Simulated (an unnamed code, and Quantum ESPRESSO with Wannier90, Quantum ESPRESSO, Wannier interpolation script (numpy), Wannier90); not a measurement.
**1 ML V on Ru(0001), fcc site, 1 substrate layers in the unnamed code and in Quantum ESPRESSO with Wannier90**

Aim: run one cell of 1 ML V on Ru(0001), fcc site, 1 substrate layers through two programs and see how far the Hall conductivities agree.

Program: unnamed code, and Quantum ESPRESSO with Wannier90. Level of theory: PBE, plane waves, spinors with spin–orbit coupling; Wannier interpolation. Results are calculated unless marked as measured.

Report form: the programs' logs are mostly left out.

## 1. The starting structure

The cell holds 2 atoms: 1 Ru and 1 V. Cell: a = 2.706 Å, b = 2.706 Å, c = 16.193 Å, α = 90.0°, β = 90.0°, γ = 120.0°. pseudomorphic film on the measured substrate lattice, hard-sphere layer spacings, unrelaxed, 14 A of vacuum. Vacuum lies along c.

 

## 2. Self-consistent run, the unnamed code

Without spin–orbit coupling the anomalous Hall conductivity of a collinear magnet vanishes, so the run uses two-component states. It also sets the energy scale for the windows of the Wannier step. With the coupling on, the direction of the moments lowers the symmetry and decides which components may be finite. A path through the zone is solved too, as a test for the model.

Starting order: parallel moments, majority spin along (0.00, 0.00, 1.00).

Input file input.yaml:

```yaml
crystal:
  lattice:
    - [2.7058, 0.0, 0.0]
    - [-1.3529, 2.343292, 0.0]
    - [0.0, 0.0, 16.193458]
  atoms:
    - { symbol: Ru, position: [0.0, 0.0, 0.432273], spin: 1.5, spin_axis: [0.0, 0.0, 1.0] }
    - { symbol: V, position: [0.666667, 0.333333, 0.567727], spin: 1.5, spin_axis: [0.0, 0.0, 1.0] }
kpoints:
  mp_grid: { grid: [9, 9, 1] }
  band_path:
    path:
      - [0.0, 0.0, 0.0]
      - [0.499999963, 4.93e-08, 0.0]
      - [0.3333333087, 0.3333334073, 0.0]
      - [0.0, 0.0, 0.0]
    npoints: 15
scf:
  occupations: { method: fermi_dirac, width: 0.05 }
  n_extra_bands: 25
  max_iter: 120
hamiltonian:
  xc: pbe
  pseudopotentials: { kind: nc_fr }
magnetization:
  noncollinear: true
  spin_orbit: true
basis:
  ecutwfc: 910.0
output:
  write_bands: true
  eigenvalues: true
checkpoint:
  write: ck
```

Started as:

```sh
> dft run input.yaml --threads 2 --pin off --max-ram 6144MiB --backend cpu --events-out ev --progress --plain --runs-dir out
```

Wall time 2 min (2 threads of Arm Neoverse V2, shared host); peak memory 1.1 GiB; 4.1 min of CPU time.

This step gave:

```
Fermi energy  : 2.042 eV
magnetization : 1.333 μB
```

The run ends ferromagnetic; some typed moments changed sign, turned or fell under 0.15 μB.

The cutoff lies under the one recommended for these potentials, to save time; total energies need not be converged at it.

## 3. The Wannier set

Hall sums need up to millions of k-points, far too many to solve directly. Wannier functions carry the Hamiltonian from a coarse mesh to any point. States in the frozen window are kept exactly on the mesh, and the wide outer window gives the s and p orbitals states to project on.

Trial orbitals: Ru 5s, Ru 5p, Ru 4d, V 4s, V 4p and V 3d (36 spinor functions). The windows are counted from the Fermi energy of the run before: outer to 38.0 eV above it, frozen to 3.0 eV.

input.yaml, the sections that differ from step 2:

```yaml
kpoints:
  mp_grid: { grid: [9, 9, 1] }
checkpoint:
  read: ck
  post_process_only: true
output:
  wannier:
    kmesh: [6, 6, 1]
    projections:
      - { species: Ru, l: s, shell: 5 }
      - { species: Ru, l: p, shell: 5 }
      - { species: Ru, l: d, shell: 4 }
      - { species: V, l: s, shell: 4 }
      - { species: V, l: p, shell: 4 }
      - { species: V, l: d, shell: 3 }
    seedname: w
    disentanglement:
      window: [-4.11, 40.04]
      frozen_window: [-4.11, 5.04]
      conv_tol: 1.0e-07
      mix: 1.0
    minimise: true
    conv_tol: 1.0e-05
    max_iter: 1500
    write_tb: true
    ahc: { kmesh: [18, 18, 1], sigma_tolerance_s_per_cm: 10.0 }
# crystal, scf, hamiltonian, magnetization, basis: as in step 2
```

It took 8.8 min on 2 threads; peak memory 2.4 GiB; 17 min of CPU time.

This step gave:

- gauge-invariant spread: 28.19 Å²
- total spread: 29.64 Å²
- line searches of the spread: 36
- subspace iterations: 2812
- mean miss of frozen states between mesh points: 0.01020 eV

The run warns that some states missed the solver's threshold; the test on the path below shows whether that reached the model.

## 4. Sums over the zone

The Berry curvature peaks sharply where spin–orbit coupling splits states near the Fermi energy, so the sum is repeated on finer meshes, and a temperature smooths the occupation step.

A script picks the subspace from the projections, lowers the spread by a short descent, and takes spin and orbital operators from the orthonormalised projections. Pairs of states closer than 0.02 eV are damped in the spin and orbital sums (the key broadening serves the optics alone). Meshes are rounded to multiples of the Wannier mesh, and the results are averaged over the point group, which imposes its zeros and equalities. The tops of the windows are set anew from the energies on the Wannier mesh. The key l_leaves_out drops the listed p shells from the orbital operator. The cell holds 16.2 Å along the normal, vacuum included. Logs give S/cm of that cell; tables and results give the sheet's conductance, and components with a current or field along the normal have no meaning. The axis is that of the majority spin, which the programs print as a positive magnetization.

Input file berry.in:

```
seed = w
model = projections
fermi_energy = 2.04165
temperature = 300
threads = 2
electrons = 13
moments = -0.000 0.000 -0.040  0.000 0.000 1.006
meshes = 54 54 1  114 114 1  168 168 1
reduce_mesh = true
outer_window = -4.11 40.01
frozen_window = -4.11 5.04
subspace_iterations = 15
spread_steps = 150
start = atomic
l_leaves_out = 2 5  # p shells of the metals
broadening = 0.1
plane = -0.5 -0.5 -0.0  1 0 0  0 1 0
plane_points = 61
node_window = 0.2
node_mesh = 14
tight_binding_limit = true
bands_file = bands.tsv
path = 0 0 0  0.49999996 4.93e-08 0  0.33333331 0.33333341 0  0 0 0
check_window = 1.5
```

Started as:

```sh
> python berry.py berry.in
```

Run time: 35 s. Hardware: 2 threads; peak memory 0.61 GiB.

Counting electrons on the dense mesh moves the Fermi energy by +46 meV from the typed one; the mesh and smearing of the self-consistent run and the miss of the model all enter. All sums of the script use the moved value.

The model follows the run's bands within 1.5 eV of the Fermi energy to 9.9 meV r.m.s. and 55 meV at worst, inside the 50 and 400 meV that were set as limits.

On the meshes from coarse to fine the Hall conductance at 300 K reads 0.080, -0.250 and -0.225 e²/h. The last step changes it by about 11 %, so the sum is not converged.

On the meshes from coarse to fine the spin Hall component z:xy at 300 K reads -0.027, -0.001 and 0.002 (hbar/e) e²/h. The value is small, and the last step changes it by about 0.003.

T = 300 K, mesh [168, 168, 1]. The anomalous Hall conductivity, xy by shift of the Fermi energy, zero at the neutral filling:

```tsv
shift of the Fermi energy (eV)	anomalous Hall conductivity, xy (e²/h)
-1.50	0.768
-1.40	0.313
-1.30	0.24
-1.20	1.03
-1.10	0.992
-1.00	-0.818
-0.90	-1.08
-0.80	0.142
-0.65	0.663
-0.55	0.358
-0.45	0.948
-0.35	1.52
-0.25	0.818
-0.15	0.412
-0.05	0.167
0.00	-0.225
0.05	-0.457
0.15	-0.926
0.25	-0.321
0.35	-0.502
0.45	-0.594
0.55	-0.589
0.65	-0.11
0.80	-1.00
0.90	-0.605
1.00	-0.329
1.10	-0.221
1.20	-0.035
1.30	-0.495
1.40	-1.03
1.50	-0.867
```

T = 300 K, mesh [168, 168, 1]. Spin Hall conductivity, z:xy against shift of the Fermi energy, zero at the neutral filling:

```tsv
shift of the Fermi energy (eV)	spin Hall conductivity, z:xy ((hbar/e) e²/h)
-1.50	-0.242
-1.40	0.039
-1.35	0.153
-1.25	0.261
-1.20	-0.104
-1.10	-0.41
-1.00	-0.102
-0.95	0.076
-0.85	0.64
-0.75	0.292
-0.70	0.081
-0.60	0.101
-0.55	0.161
-0.45	-0.226
-0.35	0.094
-0.30	0.164
-0.20	-0.319
-0.10	-0.118
-0.05	-0.011
0.00	0.002
0.05	0.059
0.10	0.013
0.20	0.054
0.30	-0.051
0.35	-0.154
0.45	-0.357
0.55	-0.403
0.60	-0.303
0.70	-0.207
0.75	-0.051
0.85	-0.13
0.95	-0.149
1.00	-0.095
1.10	0.034
1.20	0
1.25	0.081
1.35	0.665
1.40	0.694
1.50	0.512
```

## 5. The state with spin–orbit coupling, Quantum ESPRESSO

The second program starts from the same cell and the same pattern of moments (typed as fractions of the valence charge, somewhat larger).

Starting order: parallel moments, majority spin along (0.00, 0.00, 1.00).

Input file scf.in:

```
&control
  calculation = 'scf', prefix = 'w', outdir = './tmp', pseudo_dir = './pseudo'
/
&system
  ibrav = 0, nat = 2, ntyp = 2
  ecutwfc = 71
  occupations = 'smearing', smearing = 'fd', degauss = 0.003675
  nbnd = 55
  noncolin = .true., lspinorb = .true.
  starting_magnetization(1) = 0.141, angle1(1) = 0.0000, angle2(1) = 0.0000
  starting_magnetization(2) = 0.173, angle1(2) = 0.0000, angle2(2) = 0.0000
/
&electrons
  conv_thr = 1e-09, mixing_beta = 0.4, mixing_mode = 'plain', electron_maxstep = 100
/
CELL_PARAMETERS angstrom
 2.70580000 0.00000000 0.00000000
 -1.35290000 2.34329200 0.00000000
 0.00000000 0.00000000 16.19345800
ATOMIC_SPECIES
 Ru 1.0 Ru.upf
 V 1.0 V.upf
ATOMIC_POSITIONS crystal
 Ru 0.00000000 0.00000000 0.43227300
 V 0.66666700 0.33333300 0.56772700
K_POINTS automatic
 9 9 1 0 0 0
```

Started as:

```sh
> OMP_NUM_THREADS=1 mpirun -n 2 pw.x -nk 2 -in scf.in > scf.out
```

Numbers from this step:

```yaml
fermi_energy: 2.042 eV
magnetization: 0, 0, 1.33 μB
absolute_magnetization: 1.45 μB
```

The run ends ferromagnetic; some typed moments changed sign, turned or fell under 0.15 μB.

## 6. Non-self-consistent run

This interface needs every point of a uniform mesh, without symmetry, and many empty states for the outer window.

Input file nscf.in:

```
&control
  calculation = 'nscf', prefix = 'w', outdir = './tmp', pseudo_dir = './pseudo', verbosity = 'low'
/
&system
  ibrav = 0, nat = 2, ntyp = 2
  ecutwfc = 71
  occupations = 'smearing', smearing = 'fd', degauss = 0.003675
  nbnd = 176
  noncolin = .true., lspinorb = .true.
  starting_magnetization(1) = 0.141, angle1(1) = 0.0000, angle2(1) = 0.0000
  starting_magnetization(2) = 0.173, angle1(2) = 0.0000, angle2(2) = 0.0000
  nosym = .true., noinv = .true.
/
&electrons
  conv_thr = 1e-09, mixing_beta = 0.4, mixing_mode = 'plain', electron_maxstep = 100, diago_full_acc = .true.
/
CELL_PARAMETERS angstrom
 2.70580000 0.00000000 0.00000000
 -1.35290000 2.34329200 0.00000000
 0.00000000 0.00000000 16.19345800
ATOMIC_SPECIES
 Ru 1.0 Ru.upf
 V 1.0 V.upf
ATOMIC_POSITIONS crystal
 Ru 0.00000000 0.00000000 0.43227300
 V 0.66666700 0.33333300 0.56772700
K_POINTS crystal
36
 0.0000000000 0.0000000000 0.0000000000 0.02777778
 0.0000000000 0.1666666667 0.0000000000 0.02777778
 0.0000000000 0.3333333333 0.0000000000 0.02777778
 ... (the rest of the uniform mesh)
```

Started as:

```sh
> OMP_NUM_THREADS=1 mpirun -n 2 pw.x -nk 2 -in nscf.in > nscf.out
```

## 7. Overlaps, projections and spin matrices

Overlaps between neighbouring points give spreads and the position operator; the spin matrices serve the spin current.

Input file pw2wan.in:

```
&inputpp
  outdir = './tmp', prefix = 'w', seedname = 'w'
  write_mmn = .true., write_amn = .true., write_spn = .true., spn_formatted = .true.
/
```

Started as:

```sh
> OMP_NUM_THREADS=1 mpirun -n 2 pw2wannier90.x -in pw2wan.in > pw2wannier90.out
```

## 8. Wannier90

The subspace is chosen for smoothness across the zone with the frozen states kept; with no localisation steps the functions are the projections of the trial orbitals on that subspace.

Input file w.win:

```
num_wann = 36
num_bands = 160
exclude_bands = 1-16
dis_win_max = 41.73
dis_froz_max = 5.04
dis_num_iter = 100
dis_conv_tol = 1e-7
dis_mix_ratio = 0.8
num_iter = 0
conv_tol = 1e-6
conv_window = 4
num_print_cycles = 50
guiding_centres = true
spinors = true
spn_formatted = true
write_u_matrices = true
begin projections
f=0.000000,0.000000,0.432273:s;p;d
f=0.666667,0.333333,0.567727:s;p;d
end projections
begin unit_cell_cart
ang
 2.70580000 0.00000000 0.00000000
 -1.35290000 2.34329200 0.00000000
 0.00000000 0.00000000 16.19345800
end unit_cell_cart
begin atoms_frac
Ru 0.00000000 0.00000000 0.43227300
V 0.66666700 0.33333300 0.56772700
end atoms_frac
mp_grid = 6 6 1
begin kpoints
 0.0000000000 0.0000000000 0.0000000000
 0.0000000000 0.1666666667 0.0000000000
 0.0000000000 0.3333333333 0.0000000000
 ... (the rest of the uniform mesh)
end kpoints
```

Started as:

```sh
> OMP_NUM_THREADS=1 mpirun -n 2 wannier90.x w > wannier90.out
```

Wannier90's subspace iteration was stopped at its cap, which is common practice; the check of the interpolation is the first test of the model.

Read from the output:

```yaml
gauge_invariant_spread: 29.80 Å²
diagonal_spread: 1.379 Å²
off_diagonal_spread: 24.39 Å²
total_spread: 55.57 Å²
```

Interpolated by postw90 (geninterp) along a path through the zone, the model misses the run's bands near the Fermi energy by 7 meV r.m.s. (43 meV at most).

## 9. Sums over the zone

The same sums are made on Wannier90's model.

A script takes Wannier90's subspace and gauge as they are, with no iterations of its own, and reads the exact spin matrices. Pairs of states closer than 0.02 eV are damped in the spin and orbital sums (the key broadening serves the optics alone). Meshes are rounded to multiples of the Wannier mesh, and the results are averaged over the point group, which imposes its zeros and equalities. The key l_leaves_out drops the listed p shells from the orbital operator. The cell holds 16.2 Å along the normal, vacuum included. Logs give S/cm of that cell; tables and results give the sheet's conductance, and components with a current or field along the normal have no meaning. The axis is that of the majority spin, which the programs print as a positive magnetization.

Input file berry.in:

```
seed = w
model = wannier90
reduce_mesh = true
fermi_energy = 2.04223
temperature = 300
threads = 2
electrons = 13
moments = -0.000 -0.000 -0.053  0.000 -0.000 1.041
meshes = 54 54 1  114 114 1  168 168 1
outer_window = -4.16 41.73
frozen_window = -4.16 5.04
l_leaves_out = 2 5  # p shells of the metals
broadening = 0.05
plane = -0.5 -0.5 -0.0  1 0 0  0 1 0
plane_points = 61
node_window = 0.2
node_mesh = 14
```

Started as:

```sh
> python berry.py berry.in
```

It took 23 s on 2 threads; peak memory 0.59 GiB; 39 s of CPU time.

Counting electrons on the dense mesh moves the Fermi energy by +41 meV from the typed one; the mesh and smearing of the self-consistent run and the miss of the model all enter. All sums of the script use the moved value.

The model follows the run's bands within 1.5 eV of the Fermi energy to 7 meV r.m.s. and 43 meV at worst, inside the 50 and 400 meV that were set as limits.

On the meshes from coarse to fine the Hall conductance at 300 K reads 0.023, 0.026 and 0.034 e²/h. The value is small, and the last step changes it by about 0.007.

On the meshes from coarse to fine the spin Hall component z:xy at 300 K reads 0.008, 0.015 and 0.015 (hbar/e) e²/h. The value is small.

## 10. The two chains compared

Potentials: norm-conserving in the unnamed code, norm-conserving in Quantum ESPRESSO (the same PseudoDojo files). Cutoffs 910 and 966 eV, self-consistent meshes 9×9×1 and 9×9×1, smearing 0.05 and 0.05 eV.

```tsv
quantity	unnamed code	Quantum ESPRESSO
Hall conductivity, xy (e²/h)	-0.225	0.034
spin Hall conductivity ((hbar/e) e²/h)	0.002	0.015
miss along the path near the Fermi energy, r.m.s. (eV)	0.009928	0.007
```

The runs together. Table of anomalous Hall conductivity by shift of the Fermi energy, zero at the neutral filling:

```tsv
shift of the Fermi energy (eV)	unnamed code (e²/h)	Quantum ESPRESSO (e²/h)
-1.50	0.768	0.035
-1.40	0.313	0.065
-1.30	0.24	-0.27
-1.20	1.03	0.241
-1.10	0.992	0.822
-1.00	-0.818	-0.915
-0.90	-1.08	-1.20
-0.80	0.142	-0.049
-0.65	0.663	0.274
-0.55	0.358	0.553
-0.45	0.948	1.31
-0.35	1.52	1.22
-0.25	0.818	0.853
-0.15	0.412	0.251
-0.05	0.167	0.326
0.00	-0.225	0.033
0.05	-0.457	-0.291
0.15	-0.926	-1.26
0.25	-0.321	-0.299
0.35	-0.502	-0.433
0.45	-0.594	-0.693
0.55	-0.589	-0.596
0.65	-0.11	-0.126
0.80	-1.00	-0.979
0.90	-0.605	-0.79
1.00	-0.329	-0.321
1.10	-0.221	-0.251
1.20	-0.035	-0.101
1.30	-0.495	-0.553
1.40	-1.03	-1.03
1.50	-0.867	-0.136
```

## 11. Summary of results

- Hall conductivity, xy, the unnamed code: -0.225 e²/h
- Hall conductivity, xy, Quantum ESPRESSO: 0.034 e²/h
- spin Hall conductivity, the unnamed code: 0.002 (hbar/e) e²/h
- spin Hall conductivity, Quantum ESPRESSO: 0.015 (hbar/e) e²/h

**Reading.** The Hall conductivities, -0.225 and 0.034, differ by 115 % of the larger, more than the last mesh step of either sum. The cause can lie in the models or in the self-consistent states themselves; these runs don't tell which. At the Fermi energy the spin Hall values are small in both programs, 0.002 and 0.015. In doubt for the unnamed code: the Hall value (not converged in the mesh; a trial orbital is missing at some k-point) and the spin Hall value (its sign changes between the meshes; on the coarsest mesh the averaging over the point group removed a part that isn't small against it; a trial orbital is missing at some k-point). A shift of the Fermi energy by ±0.1 eV moves the largest component of the unnamed-code model between -0.622 and 0.339 e²/h, so doping, disorder or another functional can change it much. In doubt for Quantum ESPRESSO: the Hall value (on a common mesh the model from a second program gives -0.225 against 0.0336 for one component) and the spin Hall value (on the coarsest mesh the averaging over the point group removed a part that isn't small against it). Over the scan the two curves (xy) lie furthest apart at a shift of -1.25 eV (0.482 against -0.581), which is 66 % of the larger curve's peak. Both models are summed by one script on like meshes, so this tests the states and the Wannier functions, not the sum. The spin operators differ too: projected for the unnamed code, exact for Quantum ESPRESSO. The self-consistent runs give net moments of 1.33 and 1.33 μB a cell. In the results only the spin Hall component with the spin along the moments is given; where spin–orbit splittings are small, it also hangs on the damping of close pairs (0.02 eV here). Only the intrinsic part is computed; wherever there are carriers, scattering adds side-jump and skew parts of either sign. The typed pattern was not held in full, so the values belong to the state that it reached, which need be neither the lowest nor the measured one. The atoms were not relaxed.

[Logs and program files are shortened in this print: banners, set-up blocks, solver, clock and traceback lines can be left out without a mark of their own.]

[Logs are printed without paths, hosts, clocks, repeated set-up lines and the standing remarks that a program may print on its own settings, such as how far it seeks lower states.]

[Hosts, paths, dates, database ids (printed as entryN), source tags and the programs' standing remarks are cut or masked in the printed files.]

[Where a cell is said to come from a database of computed structures, the database is the Materials Project.]

[Lattice constants of own cells that a recipe calls measured were typed without a cited source.]

[This study's Quantum ESPRESSO runs used version 7.5.]
